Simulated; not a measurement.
# The 2H-WSTe bilayer (2H stacking) between two gates

How do the bands of the 2H-WSTe bilayer (2H stacking) follow a displacement field between two gates?

Method: plane-wave DFT, PBE-D3(BJ), built-in PAW.

### 1. The starting structure

The cell holds 6 atoms: 2 Te, 2 W and 2 S. Its edges and angles: a = 3.365 Å, b = 3.365 Å, c = 52.177 Å, α = 90.0°, β = 90.0°, γ = 120.0°. Regions: layer 1: 2H-WSTe, 3 atoms (1 Te, 1 W and 1 S); layer 2: 2H-WSTe, 3 atoms (1 Te, 1 W and 1 S). Vacuum lies along c.

Coordinates:

```cif
data_structure
_symmetry_space_group_name_H-M 'P 1'
_symmetry_Int_Tables_number 1
_cell_length_a 3.3650
_cell_length_b 3.3650
_cell_length_c 52.1773
_cell_angle_alpha 90.000
_cell_angle_beta 90.000
_cell_angle_gamma 120.000
_cell_volume 511.66
loop_
_atom_site_label
_atom_site_type_symbol
_atom_site_fract_x
_atom_site_fract_y
_atom_site_fract_z
_atom_site_occupancy
Te1 Te 0.33333 0.66667 0.39864 1
W2 W 0.00000 0.00000 0.43881 1
S3 S 0.33333 0.66667 0.46981 1
Te4 Te 0.00000 0.00000 0.53019 1
W5 W 0.33333 0.66667 0.57036 1
S6 S 0.00000 0.00000 0.60136 1
```

### 2. Relaxing the slab

The starting cell is a guess, so the in-plane lattice and the atoms are relaxed first, with the slab cut off from its images along the normal.

The input, input.yaml:

```yaml
crystal:
  lattice:
    - [3.365, 0.0, 0.0]
    - [-1.6825, 2.9141754837, 0.0]
    - [0.0, 0.0, 52.1773003816]
  atoms:
    - { symbol: Te, position: [0.3333333333, 0.6666666667, 0.3986407853] }
    - { symbol: W, position: [0.0, 0.0, 0.4388139779] }
    - { symbol: S, position: [0.3333333333, 0.6666666667, 0.4698144598] }
    - { symbol: Te, position: [0.0, 0.0, 0.5301855402] }
    - { symbol: W, position: [0.3333333333, 0.6666666667, 0.5703587328] }
    - { symbol: S, position: [0.0, 0.0, 0.6013592147] }
  periodic: [true, true, false]
kpoints:
  mp_grid: { grid: [12, 12, 1] }
hamiltonian:
  xc: pbe
  dispersion: d3bj
scf:
  occupations: { method: fermi_dirac, width: 0.05 }
  convergence: { dr2_threshold: 1.0e-09 }
relax:
  f_tol: 0.004
  max_steps: 90
  cell: {}
output:
  write_potential: true
  write_density: true
  volumetric_format: npy
```

Launch:

```
$ dft run input.yaml --threads 4 --pin off --max-ram 6144MiB --backend cpu --events-out ev --progress --plain --runs-dir out
```

Numbers of over 12 decimals in the logs are rounded to 6 here.

What it wrote:

```text
Warning: relax.cell: scf.convergence.dr2_threshold = 1e-9 eV is looser than the 1.41701502635e-10 eV advised for a relaxation that steers and ends on the stress (1e-10 eV for each atom of the cell: 6, times the square of relax.cell.stress_2d_tol = 0.05 N/m over 20.6 Å (the atoms' height at the walk's start and 5 Å past either face), 2.430e-2 GPa, over a crystal's default 0.05). What an SCF threshold leaves in a stress goes as its square root, and in the free energy as the threshold itself, and one threshold admits the most on a small cell: [figures from the program's tests cut] Set scf.convergence.dr2_threshold to 1.41701502635e-10 eV or tighter. [rest of the remark cut]
Engine: dft, x86_64-unknown-linux-gnu
Pseudopotentials: kind: paw
Pseudopotential: Te, paw, valence charge 16, recommended cutoff 420 eV (normal), Te.paw
Pseudopotential: W, paw, valence charge 14, recommended cutoff 420 eV (normal), W.paw
Pseudopotential: S, paw, valence charge 6, recommended cutoff 420 eV (normal), S.paw
Functional definition: PBE
  parameter kappa = 0.804
  parameter beta = 0.066725
  exchange = pbe_x(kappa = kappa, mu = beta*pi^2/3)
  correlation = pbe_c(beta = beta)
Crystal: 6 atoms, lattice volume = 511.661 Å³
Basis set: ecut = 420 eV, 10087 PW (Γ), exchange–correlation on 48×48×720 points (8 copies of the dense FFT grid, shifted against one another)
Bands: 44, of which v1, the nominal top of the filled ones, is band 36 counted from 1 (35 counted from 0)
Symmetry: 6 space group operations
Space group: P3m1 (ITA 156), of the structure as read, at distance tolerance 8.0e-5 Å
k-points: 19 of 144 (time reversal used)
Non-local potential: Te, projectors of the file, l = 0: 2, l = 1: 2, l = 2: 2, l = 3: 2
Non-local potential: W, projectors of the file, l = 0: 3, l = 1: 2, l = 2: 2, l = 3: 1
Non-local potential: S, projectors of the file, l = 0: 2, l = 1: 2, l = 2: 2
PAW form: soft (Blöchl's): semilocal exchange-correlation on the pseudo side does not see the compensation charge
PAW one-centre angular grid: Te, 590 points (default); XC on 64 Gauss nodes
PAW one-centre angular grid: W, 590 points (default); XC on 64 Gauss nodes
PAW one-centre angular grid: S, 110 points (default); XC on 64 Gauss nodes
Initial density: superposition of atomic densities (neutral atoms: chi_scale 0, normalization atom), corrected by the library's trained network
Initial wavefunctions: pseudopotential atomic-orbital guess
Functional: x = pbe(κ = 0.804, μ = 0.219515), c = pbe(β = 0.066725)
SCF iter   1: F=—  HF=-36537.623034 eV  |F-HF|=—  |Δ(HF+E_count)|=         —  Δρ=3.27e-3  dr2=6.90e-1  ethr=1.77e-3  ⟨swp⟩=16.6  Hψ=5502  notcnv=0
preconditioner: auto → Resta (q_TF=auto, 1.968 Å⁻¹)  ε∞=2.8  [insulator: Δε(μ)=0.852 eV  Ē_g=7.339 eV  σ=0.050 eV  W_gap=1.00  n_scr=32 (ndim 8)  ℏωp=9.8 eV  f_vac=0.723  D(μ)=0.00/eV (n_scr^D=0)  ε∞_Penn≈2.8  vacuum switching on, ρ_ref=3.9e-3 e/Å³]
SCF iter   2: F=—  HF=-36537.998510 eV  |F-HF|=—  |Δ(HF+E_count)|=   3.75e-1  Δρ=1.57e-2  dr2=7.10e1  ethr=9.58e-4  ⟨swp⟩=4.2  Hψ=1626  notcnv=0  defer=37  recentre
preconditioner: auto → LDOS  [metal: Δε(μ)=0.014 eV  Ē_g=7.268 eV  σ=0.050 eV  W_gap=0.07  n_scr=32 (ndim 8)  ℏωp=9.8 eV  f_vac=0.723  D(μ)=8.22/eV (n_scr^D=28)  β→1.0]
SCF iter   3: F=—  HF=-36537.616754 eV  |F-HF|=—  |Δ(HF+E_count)|=   3.82e-1  Δρ=2.92e-3  dr2=6.26e-1  ethr=9.58e-4  ⟨swp⟩=3.8  Hψ=1466  notcnv=0  defer=17
SCF iter   4: F=—  HF=-36537.600758 eV  |F-HF|=—  |Δ(HF+E_count)|=   1.60e-2  Δρ=2.55e-3  dr2=4.95e-1  ethr=8.69e-4  ⟨swp⟩=1.8  Hψ=1111  notcnv=0  defer=15
SCF iter   5: F=—  HF=-36537.582069 eV  |F-HF|=—  |Δ(HF+E_count)|=   1.87e-2  Δρ=1.84e-3  dr2=2.98e-1  ethr=6.88e-4  ⟨swp⟩=1.9  Hψ=1008  notcnv=0  defer=17
SCF iter   6: F=—  HF=-36537.550332 eV  |F-HF|=—  |Δ(HF+E_count)|=   3.17e-2  Δρ=6.17e-4  dr2=2.24e-2  ethr=4.14e-4  ⟨swp⟩=4.3  Hψ=1477  notcnv=0  defer=29
SCF iter   7: F=—  HF=-36537.549104 eV  |F-HF|=—  |Δ(HF+E_count)|=   1.23e-3  Δρ=3.76e-4  dr2=4.68e-3  ethr=3.12e-5  ⟨swp⟩=3.0  Hψ=1425  notcnv=0  defer=23
SCF iter   8: F=—  HF=-36537.548914 eV  |F-HF|=—  |Δ(HF+E_count)|=   1.90e-4  Δρ=1.82e-4  dr2=5.21e-4  ethr=6.50e-6  ⟨swp⟩=2.6  Hψ=1146  notcnv=0  defer=23
SCF iter   9: F=—  HF=-36537.548972 eV  |F-HF|=—  |Δ(HF+E_count)|=   5.88e-5  Δρ=9.06e-5  dr2=6.90e-4  ethr=7.24e-7  ⟨swp⟩=3.0  Hψ=1406  notcnv=0  defer=23
SCF iter  10: F=—  HF=-36537.548950 eV  |F-HF|=—  |Δ(HF+E_count)|=   2.28e-5  Δρ=4.68e-5  dr2=4.77e-5  ethr=7.24e-7  ⟨swp⟩=2.6  Hψ=986  notcnv=0  defer=23
SCF iter  11: F=—  HF=-36537.548889 eV  |F-HF|=—  |Δ(HF+E_count)|=   6.07e-5  Δρ=2.23e-5  dr2=2.88e-5  ethr=6.63e-8  ⟨swp⟩=2.8  Hψ=1301  notcnv=0  defer=23
SCF iter  12: F=—  HF=-36537.548889 eV  |F-HF|=—  |Δ(HF+E_count)|=   6.55e-8  Δρ=1.10e-5  dr2=5.93e-6  ethr=4.00e-8  ⟨swp⟩=1.8  Hψ=976  notcnv=0  defer=23
SCF iter  13: F=—  HF=-36537.548767 eV  |F-HF|=—  |Δ(HF+E_count)|=   1.22e-4  Δρ=7.61e-6  dr2=4.29e-6  ethr=8.24e-9  ⟨swp⟩=2.1  Hψ=1097  notcnv=0  defer=23
SCF iter  14: F=—  HF=-36537.548767 eV  |F-HF|=—  |Δ(HF+E_count)|=   5.22e-8  Δρ=2.22e-6  dr2=2.05e-7  ethr=5.96e-9  ⟨swp⟩=1.6  Hψ=906  notcnv=0  defer=22
SCF iter  15: F=—  HF=-36537.548767 eV  |F-HF|=—  |Δ(HF+E_count)|=   1.99e-8  Δρ=1.02e-6  dr2=6.96e-9  ethr=2.85e-10  ⟨swp⟩=2.7  Hψ=1305  notcnv=0  defer=22
SCF iter  16: F=—  HF=-36537.548767 eV  |F-HF|=—  |Δ(HF+E_count)|=   1.08e-8  Δρ=4.92e-7  dr2=6.43e-9  ethr=9.66e-12  ⟨swp⟩=3.5  Hψ=1855  notcnv=0  defer=22
SCF iter  17: F=-36537.548767 eV  HF=-36537.548767 eV  |F-HF|=1.46e-10  |Δ(HF+E_count)|=  9.46e-11  Δρ=1.35e-7  dr2=4.08e-10  ethr=1.39e-12  ⟨swp⟩=11.8  Hψ=7468  notcnv=0
SCF 1 converged in 17 iterations: F = -36537.548767 eV  dr2 = 4.08e-10
  greatest PAW one-centre occupation: 1.000 electrons in one spin orbital (limit 2), on the W atom at site 4 (counted from 0), in its partial waves of l = 0
relax step   1: F+E_penalty+E_count = -36537.54876726 eV  Δ(F+E_penalty+E_count) = +0.000e0 eV  max|allowed force component| = 2.160e0 eV/Å  Δτ_max = 0.0000 Å  P = -12.243 N/m  Ω = 511.661 Å³  fix = [c, alpha, beta]  reactions: c -0.000 N/m  (17 SCF iters, accepted)
Crystal: 6 atoms, lattice volume = 503.129 Å³
Basis set: ecut = 420 eV, 9943 PW (Γ), exchange–correlation on 48×48×720 points (8 copies of the dense FFT grid, shifted against one another)
Initial density: handed on by an earlier stage of this run
Initial wavefunctions: those handed on with the density
iter 1 solved again at ethr=7.52e-4 eV; its pass at ethr=3.10e-3 eV (dr2=5.41e-1 eV) is discarded
[...]
SCF iter   9: F=—  HF=-36538.357099 eV  |F-HF|=—  |Δ(HF+E_count)|=   3.18e-6  Δρ=1.22e-5  dr2=6.11e-7  ethr=1.67e-8  ⟨swp⟩=3.2  Hψ=1363  notcnv=0  defer=25
SCF iter  10: F=—  HF=-36538.356969 eV  |F-HF|=—  |Δ(HF+E_count)|=   1.29e-4  Δρ=4.95e-6  dr2=4.06e-7  ethr=8.49e-10  ⟨swp⟩=3.5  Hψ=1816  notcnv=0  defer=25
SCF iter  11: F=—  HF=-36538.356969 eV  |F-HF|=—  |Δ(HF+E_count)|=   1.79e-8  Δρ=1.24e-6  dr2=1.37e-8  ethr=5.63e-10  ⟨swp⟩=2.7  Hψ=1152  notcnv=0  defer=25
SCF iter  12: F=—  HF=-36538.356969 eV  |F-HF|=—  |Δ(HF+E_count)|=   7.04e-9  Δρ=6.49e-7  dr2=2.36e-9  ethr=1.90e-11  ⟨swp⟩=3.8  Hψ=1866  notcnv=0  defer=25
SCF iter  13: F=-36538.356969 eV  HF=-36538.356969 eV  |F-HF|=1.09e-9  |Δ(HF+E_count)|=   3.12e-9  Δρ=2.07e-7  dr2=1.19e-10  ethr=1.39e-12  ⟨swp⟩=13.6  Hψ=6983  notcnv=0
SCF 3 converged in 13 iterations: F = -36538.356969 eV  dr2 = 1.19e-10
relax step   3: F+E_penalty+E_count = -36538.35696942 eV  Δ(F+E_penalty+E_count) = -6.642e-2 eV  max|allowed force component| = 1.424e-1 eV/Å  Δτ_max = 0.1927 Å  P = -0.265 N/m  Ω = 498.452 Å³  energy of the carried Pulay correction = +6.169e-4 eV  fix = [c, alpha, beta]  reactions: c -0.000 N/m  (13 SCF iters, accepted)
[...]
relax step   4: F+E_penalty+E_count = -36538.35535673 eV  Δ(F+E_penalty+E_count) = +1.613e-3 eV  max|allowed force component| = 5.384e-2 eV/Å  Δτ_max = 0.1065 Å  P = +0.140 N/m  Ω = 499.756 Å³  energy of the carried Pulay correction = +5.552e-4 eV  fix = [c, alpha, beta]  (13 SCF iters, rejected (line search))
[...]
relax step   5: F+E_penalty+E_count = -36538.36023791 eV  Δ(F+E_penalty+E_count) = -3.268e-3 eV  max|allowed force component| = 1.430e-2 eV/Å  Δτ_max = 0.0346 Å  P = +0.050 N/m  Ω = 499.307 Å³  energy of the carried Pulay correction = +5.764e-4 eV  fix = [c, alpha, beta]  reactions: c +0.000 N/m  (12 SCF iters, accepted)
[...]
relax step   6: F+E_penalty+E_count = -36538.36035998 eV  Δ(F+E_penalty+E_count) = -1.221e-4 eV  max|allowed force component| = 3.269e-3 eV/Å  Δτ_max = 0.0115 Å  P = +0.013 N/m  Ω = 499.582 Å³  energy of the carried Pulay correction = +5.634e-4 eV  fix = [c, alpha, beta]  reactions: c +0.000 N/m  (10 SCF iters, accepted)
Initial wavefunctions: pseudopotential atomic-orbital guess (no wavefunctions were taken with the density)
iter 1 solved again at ethr=1.89e-7 eV; its pass at ethr=3.10e-3 eV (dr2=1.36e-4 eV) is discarded
SCF iter   1: F=—  HF=-36538.359942 eV  |F-HF|=—  |Δ(HF+E_count)|=         —  Δρ=1.90e-5  dr2=2.49e-7  ethr=1.89e-7  ⟨swp⟩=6.5  Hψ=9817  notcnv=0
preconditioner: auto → LDOS  [insulator: Δε(μ)=0.231 eV  Ē_g=7.946 eV  σ=0.050 eV  W_gap=0.76  n_scr=32 (ndim 8)  ℏωp=10.0 eV  f_vac=0.736  D(μ)=0.32/eV (n_scr^D=4)  ε∞_Penn≈2.6  β→1.0]
SCF iter   2: F=—  HF=-36538.359744 eV  |F-HF|=—  |Δ(HF+E_count)|=   1.99e-4  Δρ=3.04e-6  dr2=3.75e-8  ethr=3.46e-10  ⟨swp⟩=5.0  Hψ=2702  notcnv=0
SCF iter   3: F=—  HF=-36538.359744 eV  |F-HF|=—  |Δ(HF+E_count)|=   9.84e-9  Δρ=1.76e-6  dr2=1.26e-7  ethr=5.21e-11  ⟨swp⟩=3.1  Hψ=1869  notcnv=0
SCF iter   4: F=—  HF=-36538.359744 eV  |F-HF|=—  |Δ(HF+E_count)|=   9.20e-9  Δρ=1.10e-6  dr2=4.54e-8  ethr=5.21e-11  ⟨swp⟩=3.3  Hψ=1497  notcnv=0
SCF iter   5: F=—  HF=-36538.359744 eV  |F-HF|=—  |Δ(HF+E_count)|=   2.97e-9  Δρ=5.74e-7  dr2=9.21e-9  ethr=5.21e-11  ⟨swp⟩=1.8  Hψ=1019  notcnv=0
SCF iter   6: F=-36538.359744 eV  HF=-36538.359744 eV  |F-HF|=1.82e-10  |Δ(HF+E_count)|=  2.40e-10  Δρ=1.42e-7  dr2=4.46e-10  ethr=1.39e-12  ⟨swp⟩=16.2  Hψ=8142  notcnv=0
SCF 7 converged in 6 iterations: F = -36538.359744 eV  dr2 = 4.46e-10
relax step   7: F+E_penalty+E_count = -36538.35974356 eV  Δ(F+E_penalty+E_count) = +6.164e-4 eV  max|allowed force component| = 3.270e-3 eV/Å  Δτ_max = 0.0000 Å  P = +0.017 N/m  Ω = 499.582 Å³  fix = [c, alpha, beta]  reactions: c +0.000 N/m  stress off target by 1.69e-2 N/m on what of the cell is left free  SCF on the basis re-selected at this cell (its energy is not comparable with the rows above)  (6 SCF iters)
basis re-selected at this cell: Δ(F+E_penalty+E_count) = +6.164e-4 eV, ΔP = +0.004 N/m vs the last step (what re-selecting the basis moved, of the pressure what is left beyond the Pulay correction that the steps carried, after the strain that the cell walked since its last selection, with what the two solves' SCF thresholds leave and, on support functions, any second-order correction that the steps lacked; it is no m [...]
WARN: The output density's exchange-correlation potential varies sharply where the density is thin. Do not read a vacuum level from v_tot or v_xc, or from such a field of the output density. On a cell that repeats whose density bears no net charge and no dipole along the vacuum's axis use v_es (v_loc + v_h of the components); under efield.dipole_correction with no amplitude use v_es + v_field, which holds any externa [...]
SCF converged after 6 iterations
Free energy (F): -36538.359744 eV
Harris-Foulkes:  -36538.359744 eV  (|F-HF|=1.82e-10)
Internal energy: -36538.356181 eV  (E = F + TS)
E sigma→0 (E₀):  -36538.357962 eV
Entropy (-TS):   -0.003563 eV (-0.594 meV/atom)
Fermi energy:    -4.376924 eV
--- Per-component energies (eV) ---
  E_band       = -2037.914971
  E_kinetic    = 1480.554873
  E_local      = -445523.183815  (includes V_loc(G=0)·N_el)
  E_nonlocal   = -561.019526
  E_hartree    = 222225.486829
  E_xc         = -978.586742
  E_vxc        = -863.477814  (∫ρ·V_xc dr)
  E_paw        = -27651.503873  (= ΣΔE_a)
  E_vpaw       = -1021.766457  (= ΣTr[D̂ρ^β])
  E_aug_tail   = -0.000493  (compensation charges beyond the density's cutoff)
  E_ewald      = 214472.422851
  E_disp       = -2.526284  (pairwise vdW)
  E_smearing   = -0.003563  (= −TS)
  E_closure    = -0.000000  (closes the sum)
  Σ components = -36538.359744   (vs F -36538.359744, Δ=0.00e0)
--- Forces (eV/Å), atoms counted from 1 ---
  atom   1  Te    -0.00000000    -0.00000000     0.00115056
  atom   2  W      0.00000000     0.00000000    -0.00327047
  atom   3  S      0.00000000     0.00000000     0.00108192
  atom   4  Te     0.00000000     0.00000000     0.00099589
  atom   5  W      0.00000000    -0.00000000    -0.00189343
  atom   6  S     -0.00000000     0.00000000     0.00193491
  max |Σ_I F_I| component: 6.33e-7 eV/Å
--- 2D stress c σ (N/m, compression-positive) ---
        0.016889       0.000000       0.000000
        0.000000       0.016889       0.000000
        0.000000       0.000000       0.000000
  P = ½ c Tr σ = 0.0169 N/m
--- Band table (eV; the first three rows and the last of 19) ---
  k-point 0: bands = [... 32 lower, -5.3216, -5.3216, -5.1658, -4.4448, -2.8698, -2.8698, -1.9657, -1.7595, ... 4 higher]
  k-point 1: bands = [... 32 lower, -5.6035, -5.4214, -5.2043, -4.5119, -2.9150, -2.8014, -2.4130, -1.8731, ... 4 higher]
  k-point 2: bands = [... 32 lower, -6.1175, -5.6352, -5.5765, -4.7674, -3.4582, -2.8798, -2.7815, -2.2471, ... 4 higher]
  k-point 18: bands = [... 32 lower, -7.6627, -6.6892, -5.8474, -4.7809, -4.1549, -3.2194, -3.0629, -2.2372, ... 4 higher]
  the weakly bound empty levels are not read free of the cell's end (no_gap_told)
--- Relaxed structure (6 steps of the walk, 5 accepted, 1 SCFs on fresh bases) ---
  F+E_penalty+E_count = -36538.35974356 eV   max|allowed force component| = 3.270e-3 eV/Å   (the final SCF, on the basis selected at the relaxed cell)
  cell:  # Å, volume = 499.5822 Å³
    - [3.325044, 0.0, 0]
    - [-1.662522, 2.879572, 0]
    - [0, 0, 52.1773003816]
  atoms:
    - { symbol: Te, position: [0.333333, 0.666667, 0.405457] }
    - { symbol: W, position: [3.945472411186656e-18, -2.775557561562892e-17, 0.442252] }
    - { symbol: S, position: [0.333333, 0.666667, 0.470767] }
    - { symbol: Te, position: [-7.758416420256275e-19, -2.7755575615628914e-17, 0.529510] }
    - { symbol: W, position: [0.333333, 0.666667, 0.566344] }
    - { symbol: S, position: [-7.477733637640988e-18, -2.7755575615628914e-17, 0.594844] }
```

It took 62 s on 4 threads of AMD EPYC 9R14 (Zen 4), shared host; peak memory 1.1 GiB; 4 min of CPU time.

The steps of the relaxation:

| step | energy less that of the first step (eV) | largest force component (eV/Å) | volume (Å³) |
| --- | --- | --- | --- |
| 1 | 0.0000 | 2.1596 | 511.66 |
| 2 | -0.7418 | 0.8967 | 503.13 |
| 3 | -0.8082 | 0.1424 | 498.45 |
| 4 | -0.8066 | 0.0538 | 499.76 |
| 5 | -0.8115 | 0.0143 | 499.31 |
| 6 | -0.8116 | 0.0033 | 499.58 |
| 7* | -0.8110 | 0.0033 | 499.58 |

Relaxation steps marked * repeat the geometry before them on a plane-wave basis chosen anew for their cell, so energy and pressure can jump there. Relaxation step 4 was tried and not accepted.

Forces are held to the 6 operations that the run works with; a distortion that breaks them can't arise in this run.

| cell as run | before | after | change |
| --- | --- | --- | --- |
| a (Å) | 3.365 | 3.325 | -1.2 % |
| b (Å) | 3.365 | 3.325 | -1.2 % |

The atoms that moved most (Å, along periodic axes as changes of fractional coordinates times the final cell, across vacuum about the mean position):

| atom | dx | dy | dz | length |
| --- | --- | --- | --- | --- |
| Te1 | 0.000 | 0.000 | 0.356 | 0.356 |
| S6 | 0.000 | 0.000 | -0.340 | 0.340 |
| W5 | 0.000 | 0.000 | -0.210 | 0.210 |
| W2 | 0.000 | 0.000 | 0.179 | 0.179 |
| S3 | 0.000 | 0.000 | 0.050 | 0.050 |
| Te4 | 0.000 | 0.000 | -0.035 | 0.035 |

The relaxed structure:

```xyz
6
Lattice="3.3250 0.0000 0.0000 -1.6625 2.8796 0.0000 0.0000 0.0000 52.1773" Properties=species:S:1:pos:R:3
Te    0.0000    1.9197   21.1557
W     0.0000    0.0000   23.0755
S     0.0000    1.9197   24.5634
Te    0.0000    0.0000   27.6284
W     0.0000    1.9197   29.5503
S     0.0000    0.0000   31.0373
```

Numbers from this step:

```
energy at zero smearing : -36538.3580 eV
```

The lattice constant a goes from 3.365 to 3.325 Å.

(Continued in part 2 of 3.)

[Logs are printed without paths, hosts, clocks, repeated set-up lines and the standing remarks that a program may print on its own settings, such as how far it seeks lower states.]

[Hosts, paths, dates, database ids (printed as entryN), source tags and the programs' standing remarks are cut or masked in the printed files.]

[Maps of the electrostatic potential energy from the program leave out the sawtooth potential of an applied field or a dipole correction, so their vacuum need not be flat; planar profiles and work functions include it.]
